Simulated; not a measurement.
# The stack of 2H-MoS2 under Ta2CS2 MXene, upper layer turned by 180° under a gate

Wanted: Fermi level and gate voltage of the stack of 2H-MoS2 under Ta2CS2 MXene, upper layer turned by 180° as it is charged.

Main program and level: unnamed code; plane-wave DFT, LDA, built-in PAW.

### Step 1. Set-up

The cell holds 8 atoms: 4 S, 1 Mo, 2 Ta and 1 C. Its edges and angles: a = 3.203 Å, b = 3.203 Å, c = 55.779 Å, α = 90.0°, β = 90.0°, γ = 120.0°. Regions: layer 1: 2H-MoS2, 3 atoms (2 S and 1 Mo); layer 2: Ta2CS2 MXene, 5 atoms (2 S, 2 Ta and 1 C). Vacuum lies along c.

### Step 2. Relaxing the slab

The starting cell is a guess, so the in-plane lattice and the atoms are relaxed first, with the slab cut off from its images along the normal.

The input, input.yaml:

```yaml
crystal:
  lattice:
    - [3.20304, 0.0, 0.0]
    - [-1.60152, 2.7739140093, 0.0]
    - [0.0, 0.0, 55.7789958147]
  atoms:
    - { symbol: S, position: [0.3333333333, 0.6666666667, 0.3890353292] }
    - { symbol: Mo, position: [0.0, 0.0, 0.4182810846] }
    - { symbol: S, position: [0.3333333333, 0.6666666667, 0.4475268401] }
    - { symbol: S, position: [0.0, 0.0, 0.5013105261] }
    - { symbol: Ta, position: [0.6666666667, 0.3333333333, 0.5333167284] }
    - { symbol: C, position: [0.3333333333, 0.6666666667, 0.5561375984] }
    - { symbol: Ta, position: [0.0, 0.0, 0.5789584686] }
    - { symbol: S, position: [0.6666666667, 0.3333333333, 0.6109646708] }
  periodic: [true, true, false]
kpoints:
  mp_grid: { grid: [12, 12, 1] }
hamiltonian:
  xc: lda
scf:
  occupations: { method: fermi_dirac, width: 0.05 }
  convergence: { dr2_threshold: 1.0e-09 }
relax:
  f_tol: 0.004
  max_steps: 90
  cell: {}
output:
  write_potential: true
  write_density: true
  volumetric_format: npy
```

Started as:

```console
dft run input.yaml --threads 8 --pin off --max-ram 12288MiB --backend cpu --events-out ev --progress --plain --runs-dir out
```

Numbers of over 12 decimals in the logs are rounded to 6 here.

Log:

```text
Warning: relax.cell: scf.convergence.dr2_threshold = 1e-9 eV is looser than the 1.59738203861e-10 eV advised for a relaxation that steers and ends on the stress (1e-10 eV for each atom of the cell: 8, times the square of relax.cell.stress_2d_tol = 0.05 N/m over 22.4 Å (the atoms' height at the walk's start and 5 Å past either face), 2.234e-2 GPa, over a crystal's default 0.05). What an SCF threshold leaves in a stress goes as its square root, and in the free energy as the threshold itself, and one threshold admits the most on a small cell: [figures from the program's tests cut] Set scf.convergence.dr2_threshold to 1.59738203861e-10 eV or tighter. [rest of the remark cut]
Engine: dft, aarch64-unknown-linux-gnu
Pseudopotentials: kind: paw
Pseudopotential: S, paw, valence charge 6, recommended cutoff 420 eV (normal), S.paw
Pseudopotential: Mo, paw, valence charge 14, recommended cutoff 420 eV (normal), Mo.paw
Pseudopotential: Ta, paw, valence charge 13, recommended cutoff 420 eV (normal), Ta.paw
Pseudopotential: C, paw, valence charge 4, recommended cutoff 420 eV (normal), C.paw
Functional definition: SPW92
  exchange = slater_x
  correlation = pw_c
Crystal: 8 atoms, lattice volume = 495.594 Å³
Basis set: ecut = 420 eV, 9847 PW (Γ)
Bands: 42, of which v1, the nominal top of the filled ones, is band 34 counted from 1 (33 counted from 0)
Symmetry: 6 space group operations
Space group: P3m1 (ITA 156), of the structure as read, at distance tolerance 7.9e-5 Å
k-points: 19 of 144 (time reversal used)
Non-local potential: S, projectors of the file, l = 0: 2, l = 1: 2, l = 2: 2
Non-local potential: Mo, projectors of the file, l = 0: 3, l = 1: 2, l = 2: 2, l = 3: 1
Non-local potential: Ta, projectors of the file, l = 0: 3, l = 1: 2, l = 2: 2, l = 3: 1
Non-local potential: C, projectors of the file, l = 0: 2, l = 1: 2, l = 2: 1
PAW form: soft (Blöchl's): semilocal exchange-correlation on the pseudo side does not see the compensation charge
PAW frozen core: S, regenerated for the run's functional, and the local potential with it (the file was generated under x = pbe(κ = 0.804, μ = 0.219515), c = pbe(β = 0.066725))
PAW frozen core: Mo, regenerated for the run's functional, and the local potential with it (the file was generated under x = pbe(κ = 0.804, μ = 0.219515), c = pbe(β = 0.066725))
PAW frozen core: Ta, regenerated for the run's functional, and the local potential with it (the file was generated under x = pbe(κ = 0.804, μ = 0.219515), c = pbe(β = 0.066725))
PAW frozen core: C, regenerated for the run's functional, and the local potential with it (the file was generated under x = pbe(κ = 0.804, μ = 0.219515), c = pbe(β = 0.066725))
PAW one-centre angular grid: S, 110 points (default); XC on 64 Gauss nodes
PAW one-centre angular grid: Mo, 590 points (default); XC on 64 Gauss nodes
PAW one-centre angular grid: Ta, 590 points (default); XC on 64 Gauss nodes
PAW one-centre angular grid: C, 110 points (default); XC on 64 Gauss nodes
Initial density: superposition of atomic densities (neutral atoms: chi_scale 0, normalization atom), corrected by the library's trained network
Initial wavefunctions: pseudopotential atomic-orbital guess
Functional: x = slater, c = lda
SCF iter   1: F=—  HF=-27936.298985 eV  |F-HF|=—  |Δ(HF+E_count)|=         —  Δρ=5.06e-3  dr2=5.07e-1  ethr=1.77e-3  ⟨swp⟩=13.4  Hψ=5406  notcnv=0  defer=1
preconditioner: auto → LDOS  [metal: Δε(μ)=0.080 eV  Ē_g=7.500 eV  σ=0.050 eV  W_gap=0.38  n_scr=34 (ndim 8)  ℏωp=11.1 eV  f_vac=0.712  D(μ)=1.83/eV (n_scr^D=14)  β→1.0]
SCF iter   2: F=—  HF=-27936.452044 eV  |F-HF|=—  |Δ(HF+E_count)|=   1.53e-1  Δρ=6.98e-3  dr2=2.28e0  ethr=7.46e-4  ⟨swp⟩=4.3  Hψ=1922  notcnv=0  defer=28  recentre
SCF iter   3: F=—  HF=-27936.279782 eV  |F-HF|=—  |Δ(HF+E_count)|=   1.72e-1  Δρ=2.95e-3  dr2=2.59e-1  ethr=7.46e-4  ⟨swp⟩=4.9  Hψ=1800  notcnv=0  defer=25
SCF iter   4: F=—  HF=-27936.266266 eV  |F-HF|=—  |Δ(HF+E_count)|=   1.35e-2  Δρ=2.07e-3  dr2=8.97e-2  ethr=3.81e-4  ⟨swp⟩=4.3  Hψ=1620  notcnv=0  defer=27
SCF iter   5: F=—  HF=-27936.256982 eV  |F-HF|=—  |Δ(HF+E_count)|=   9.28e-3  Δρ=5.49e-4  dr2=3.05e-3  ethr=1.32e-4  ⟨swp⟩=3.1  Hψ=1262  notcnv=0  defer=29
SCF iter   6: F=—  HF=-27936.257020 eV  |F-HF|=—  |Δ(HF+E_count)|=   3.77e-5  Δρ=2.02e-4  dr2=5.40e-4  ethr=4.49e-6  ⟨swp⟩=3.2  Hψ=1679  notcnv=0  defer=29
SCF iter   7: F=—  HF=-27936.256983 eV  |F-HF|=—  |Δ(HF+E_count)|=   3.63e-5  Δρ=6.12e-5  dr2=4.49e-5  ethr=7.93e-7  ⟨swp⟩=2.9  Hψ=1429  notcnv=0  defer=29
SCF iter   8: F=—  HF=-27936.256988 eV  |F-HF|=—  |Δ(HF+E_count)|=   5.12e-6  Δρ=2.31e-5  dr2=4.37e-6  ethr=6.60e-8  ⟨swp⟩=3.2  Hψ=1648  notcnv=0  defer=29
SCF iter   9: F=—  HF=-27936.256686 eV  |F-HF|=—  |Δ(HF+E_count)|=   3.03e-4  Δρ=4.15e-6  dr2=1.77e-7  ethr=6.43e-9  ⟨swp⟩=3.4  Hψ=1722  notcnv=0  defer=29
SCF iter  10: F=—  HF=-27936.256686 eV  |F-HF|=—  |Δ(HF+E_count)|=   9.49e-9  Δρ=1.43e-6  dr2=9.75e-9  ethr=2.60e-10  ⟨swp⟩=3.4  Hψ=1823  notcnv=0  defer=29
SCF iter  11: F=—  HF=-27936.256686 eV  |F-HF|=—  |Δ(HF+E_count)|=   3.97e-9  Δρ=5.23e-7  dr2=1.09e-9  ethr=1.43e-11  ⟨swp⟩=3.4  Hψ=1849  notcnv=0  defer=29
SCF iter  12: F=—  HF=-27936.256686 eV  |F-HF|=—  |Δ(HF+E_count)|=  8.59e-10  Δρ=2.33e-7  dr2=1.18e-9  ethr=1.47e-12  ⟨swp⟩=13.0  Hψ=6931  notcnv=0
SCF iter  13: F=-27936.256686 eV  HF=-27936.256686 eV  |F-HF|=2.84e-10  |Δ(HF+E_count)|=  1.60e-10  Δρ=1.11e-7  dr2=2.66e-10  ethr=1.47e-12  ⟨swp⟩=9.1  Hψ=5916  notcnv=0
SCF 1 converged in 13 iterations: F = -27936.256686 eV  dr2 = 2.66e-10
  greatest PAW one-centre occupation: 1.000 electrons in one spin orbital (limit 2), on the Ta atom at site 4 (counted from 0), in its partial waves of l = 0
relax step   1: F+E_penalty+E_count = -27936.25668579 eV  Δ(F+E_penalty+E_count) = +0.000e0 eV  max|allowed force component| = 2.222e0 eV/Å  Δτ_max = 0.0000 Å  P = -14.755 N/m  Ω = 495.594 Å³  fix = [c, alpha, beta]  reactions: c +0.000 N/m  (13 SCF iters, accepted)
Crystal: 8 atoms, lattice volume = 488.766 Å³
Basis set: ecut = 420 eV, 9583 PW (Γ)
Initial density: handed on by an earlier stage of this run
Initial wavefunctions: those handed on with the density
iter 1 solved again at ethr=7.31e-4 eV; its pass at ethr=3.10e-3 eV (dr2=4.97e-1 eV) is discarded
SCF iter   1: F=—  HF=-27937.107626 eV  |F-HF|=—  |Δ(HF+E_count)|=         —  Δρ=6.19e-3  dr2=5.50e-1  ethr=7.31e-4  ⟨swp⟩=2.5  Hψ=6483  notcnv=0
[...]
relax step   4: F+E_penalty+E_count = -27937.08990071 eV  Δ(F+E_penalty+E_count) = -1.272e-2 eV  max|allowed force component| = 6.840e-2 eV/Å  Δτ_max = 0.1934 Å  P = +0.624 N/m  Ω = 490.676 Å³  energy of the carried Pulay correction = +5.893e-4 eV  fix = [c, alpha, beta]  reactions: c +0.000 N/m  (12 SCF iters, accepted)
[...]
relax step   5: F+E_penalty+E_count = -27937.09126448 eV  Δ(F+E_penalty+E_count) = -1.364e-3 eV  max|allowed force component| = 1.918e-2 eV/Å  Δτ_max = 0.0682 Å  P = +0.026 N/m  Ω = 491.437 Å³  energy of the carried Pulay correction = +4.977e-4 eV  fix = [c, alpha, beta]  reactions: c +0.000 N/m  (11 SCF iters, accepted)
[...]
relax step   6: F+E_penalty+E_count = -27937.09153710 eV  Δ(F+E_penalty+E_count) = -2.726e-4 eV  max|allowed force component| = 1.114e-2 eV/Å  Δτ_max = 0.0196 Å  P = -0.011 N/m  Ω = 491.599 Å³  energy of the carried Pulay correction = +4.783e-4 eV  fix = [c, alpha, beta]  reactions: c -0.000 N/m  (10 SCF iters, accepted)
[...]
relax step   7: F+E_penalty+E_count = -27937.09155449 eV  Δ(F+E_penalty+E_count) = -1.739e-5 eV  max|allowed force component| = 4.018e-3 eV/Å  Δτ_max = 0.0064 Å  P = +0.010 N/m  Ω = 491.606 Å³  energy of the carried Pulay correction = +4.774e-4 eV  fix = [c, alpha, beta]  reactions: c +0.000 N/m  (9 SCF iters, accepted)
[...]
relax step   8: F+E_penalty+E_count = -27937.09155343 eV  Δ(F+E_penalty+E_count) = +1.059e-6 eV  max|allowed force component| = 2.919e-3 eV/Å  Δτ_max = 0.0007 Å  P = +0.002 N/m  Ω = 491.620 Å³  energy of the carried Pulay correction = +4.757e-4 eV  fix = [c, alpha, beta]  reactions: c +0.000 N/m  (8 SCF iters, accepted)
Initial wavefunctions: pseudopotential atomic-orbital guess (no wavefunctions were taken with the density)
iter 1 solved again at ethr=2.66e-7 eV; its pass at ethr=3.10e-3 eV (dr2=1.81e-4 eV) is discarded
SCF iter   1: F=—  HF=-27937.091377 eV  |F-HF|=—  |Δ(HF+E_count)|=         —  Δρ=9.17e-6  dr2=8.07e-8  ethr=2.66e-7  ⟨swp⟩=6.6  Hψ=10091  notcnv=0
eigensolver tolerance schedule: the retry pair's looser diagonalisation over-reported the residual by 2235.80 of it (diagonalisation noise at 0.24 of the residual, at the tolerance the schedule requests for it); recorded, not acted on — ethr = c·dr2/N_el stays at c = 1.0e-1
SCF iter   2: F=—  HF=-27937.091061 eV  |F-HF|=—  |Δ(HF+E_count)|=   3.16e-4  Δρ=1.90e-6  dr2=2.06e-8  ethr=1.19e-10  ⟨swp⟩=6.0  Hψ=3254  notcnv=0
SCF iter   3: F=—  HF=-27937.091061 eV  |F-HF|=—  |Δ(HF+E_count)|=  4.26e-10  Δρ=1.11e-6  dr2=2.11e-8  ethr=3.02e-11  ⟨swp⟩=3.1  Hψ=1552  notcnv=0
SCF iter   4: F=—  HF=-27937.091061 eV  |F-HF|=—  |Δ(HF+E_count)|=   2.30e-9  Δρ=6.62e-7  dr2=5.82e-9  ethr=3.02e-11  ⟨swp⟩=2.1  Hψ=1102  notcnv=0
SCF iter   5: F=—  HF=-27937.091061 eV  |F-HF|=—  |Δ(HF+E_count)|=  3.49e-10  Δρ=2.90e-7  dr2=3.85e-9  ethr=8.57e-12  ⟨swp⟩=2.5  Hψ=1037  notcnv=0
SCF iter   6: F=-27937.091061 eV  HF=-27937.091061 eV  |F-HF|=8.00e-11  |Δ(HF+E_count)|=  2.95e-10  Δρ=8.30e-8  dr2=1.03e-10  ethr=1.47e-12  ⟨swp⟩=14.6  Hψ=7483  notcnv=0
SCF 9 converged in 6 iterations: F = -27937.091061 eV  dr2 = 1.03e-10
relax step   9: F+E_penalty+E_count = -27937.09106064 eV  Δ(F+E_penalty+E_count) = +4.928e-4 eV  max|allowed force component| = 2.916e-3 eV/Å  Δτ_max = 0.0000 Å  P = -0.001 N/m  Ω = 491.620 Å³  fix = [c, alpha, beta]  reactions: c -0.000 N/m  stress off target by 1.47e-3 N/m on what of the cell is left free  SCF on the basis re-selected at this cell (its energy is not comparable with the rows above)  (6 SCF iters)
basis re-selected at this cell: Δ(F+E_penalty+E_count) = +4.928e-4 eV, ΔP = -0.003 N/m vs the last step (what re-selecting the basis moved, of the pressure what is left beyond the Pulay correction that the steps carried, after the strain that the cell walked since its last selection, with what the two solves' SCF thresholds leave and, on support functions, any second-order correction that the steps lacked; it is no m [...]
WARN: The output density's exchange-correlation potential varies sharply where the density is thin. Do not read a vacuum level from v_tot or v_xc, or from such a field of the output density. On a cell that repeats whose density bears no net charge and no dipole along the vacuum's axis use v_es (v_loc + v_h of the components); under efield.dipole_correction with no amplitude use v_es + v_field, which holds any externa [...]
SCF converged after 6 iterations
Free energy (F): -27937.091061 eV
Harris-Foulkes:  -27937.091061 eV  (|F-HF|=8.00e-11)
Internal energy: -27937.076808 eV  (E = F + TS)
E sigma→0 (E₀):  -27937.083934 eV
Entropy (-TS):   -0.014253 eV (-1.782 meV/atom)
Fermi energy:    -5.443787 eV
--- Per-component energies (eV) ---
  E_band       = -1662.437880
  E_kinetic    = 1701.998103
  E_local      = -457088.833138  (includes V_loc(G=0)·N_el)
  E_nonlocal   = 334.529201
  E_hartree    = 227429.186708
  E_xc         = -1054.461593
  E_vxc        = -1054.264148  (∫ρ·V_xc dr)
  E_paw        = -21754.853217  (= ΣΔE_a)
  E_vpaw       = -414.242580  (= ΣTr[D̂ρ^β])
  E_aug_tail   = 0.000291  (compensation charges beyond the density's cutoff)
  E_ewald      = 222493.690593
  E_core_change = 1.666244  (= ΣΔE_core)
  E_smearing   = -0.014253  (= −TS)
  E_closure    = 0.000000  (closes the sum)
  Σ components = -27937.091061   (vs F -27937.091061, Δ=0.00e0)
--- Forces (eV/Å), atoms counted from 1 ---
  atom   1  S      0.00000000     0.00000000     0.00016829
  atom   2  Mo    -0.00000000     0.00000000     0.00021668
  atom   3  S      0.00000000     0.00000000     0.00038737
  atom   4  S      0.00000000    -0.00000000     0.00057779
  atom   5  Ta     0.00000000    -0.00000000    -0.00173807
  atom   6  C      0.00000000     0.00000000     0.00319028
  atom   7  Ta     0.00000000     0.00000000    -0.00105739
  atom   8  S      0.00000000     0.00000000     0.00045107
  max |Σ_I F_I| component: 2.20e-3 eV/Å
--- 2D stress c σ (N/m, compression-positive) ---
       -0.001466       0.000000       0.000000
       -0.000000      -0.001466      -0.000000
        0.000000      -0.000000      -0.000000
  P = ½ c Tr σ = -0.0015 N/m
--- Band table (eV; the first three rows and the last of 19) ---
  k-point 0: bands = [... 30 lower, -6.1448, -6.1448, -6.1267, -5.5275, -5.5275, -5.4619, -3.6066, -3.6066, ... 4 higher]
  k-point 1: bands = [... 30 lower, -6.8165, -6.6187, -6.2090, -5.8572, -5.1615, -4.9927, -3.6961, -3.6269, ... 4 higher]
  k-point 2: bands = [... 30 lower, -7.0549, -7.0115, -6.6061, -6.3788, -4.8650, -4.6718, -3.8298, -3.6756, ... 4 higher]
  k-point 18: bands = [... 30 lower, -8.7128, -8.3625, -6.3802, -4.7765, -4.5749, -4.4858, -4.4568, -3.2127, ... 4 higher]
  the weakly bound empty levels are not read free of the cell's end (no_gap_told)
--- Relaxed structure (8 steps of the walk, 8 accepted, 1 SCFs on fresh bases) ---
  F+E_penalty+E_count = -27937.09106064 eV   max|allowed force component| = 2.916e-3 eV/Å   (the final SCF, on the basis selected at the relaxed cell)
  cell:  # Å, volume = 491.6205 Å³
    - [3.190174, 0, 0]
    - [-1.595087, 2.762771, 0]
    - [0, 0, 55.7789958147]
  atoms:
    - { symbol: S, position: [0.333333, 0.666667, 0.397005] }
    - { symbol: Mo, position: [-1.8503717076816678e-17, -3.238150488543893e-17, 0.424403] }
    - { symbol: S, position: [0.333333, 0.666667, 0.451836] }
    - { symbol: S, position: [-1.8503717076816678e-17, -3.238150488543893e-17, 0.502055] }
    - { symbol: Ta, position: [0.666667, 0.333333, 0.531269] }
    - { symbol: C, position: [0.333333, 0.666667, 0.552481] }
    - { symbol: Ta, position: [-1.8503717076816678e-17, -3.238150488543893e-17, 0.573626] }
    - { symbol: S, position: [0.666667, 0.333333, 0.602855] }
```

Wall time 59 s (8 threads of Arm Neoverse V2, shared host); peak memory 1.4 GiB.

Step by step:

| step | energy less that of the first step (eV) | largest force component (eV/Å) | volume (Å³) |
| --- | --- | --- | --- |
| 1 | 0.0000 | 2.2219 | 495.59 |
| 2 | -0.7729 | 0.3629 | 488.77 |
| 3 | -0.8205 | 0.2361 | 492.99 |
| 4 | -0.8332 | 0.0684 | 490.68 |
| 5 | -0.8346 | 0.0192 | 491.44 |
| 6 | -0.8349 | 0.0111 | 491.60 |
| 7 | -0.8349 | 0.0040 | 491.61 |
| 8 | -0.8349 | 0.0029 | 491.62 |
| 9* | -0.8344 | 0.0029 | 491.62 |

Relaxation steps marked * repeat the geometry before them on a plane-wave basis chosen anew for their cell, so energy and pressure can jump there.

The run keeps the 6 symmetry operations that it works with, so distortions that break them were not tested.

| cell as run | before | after | change |
| --- | --- | --- | --- |
| a (Å) | 3.203 | 3.190 | -0.4 % |
| b (Å) | 3.203 | 3.190 | -0.4 % |

The atoms that moved most (Å, along periodic axes as changes of fractional coordinates times the final cell, across vacuum about the mean position):

| atom | dx | dy | dz | length |
| --- | --- | --- | --- | --- |
| S8 | 0.000 | 0.000 | -0.452 | 0.452 |
| S1 | 0.000 | 0.000 | 0.445 | 0.445 |
| Mo2 | 0.000 | 0.000 | 0.341 | 0.341 |
| Ta7 | 0.000 | 0.000 | -0.297 | 0.297 |
| S3 | 0.000 | 0.000 | 0.240 | 0.240 |
| C6 | 0.000 | 0.000 | -0.204 | 0.204 |
| Ta5 | 0.000 | 0.000 | -0.114 | 0.114 |
| S4 | 0.000 | 0.000 | 0.042 | 0.042 |

Numbers from this step:

| Quantity | Value |
| --- | --- |
| energy at zero smearing | -27937.0839 eV |

The lattice constant a goes from 3.203 to 3.190 Å.

[end of part 1 of 4]

[Logs are printed without paths, hosts, clocks, repeated set-up lines and the standing remarks that a program may print on its own settings, such as how far it seeks lower states.]

[Hosts, paths, dates, database ids (printed as entryN), source tags and the programs' standing remarks are cut or masked in the printed files.]

[Maps of the electrostatic potential energy from the program leave out the sawtooth potential of an applied field or a dipole correction, so their vacuum need not be flat; planar profiles and work functions include it.]
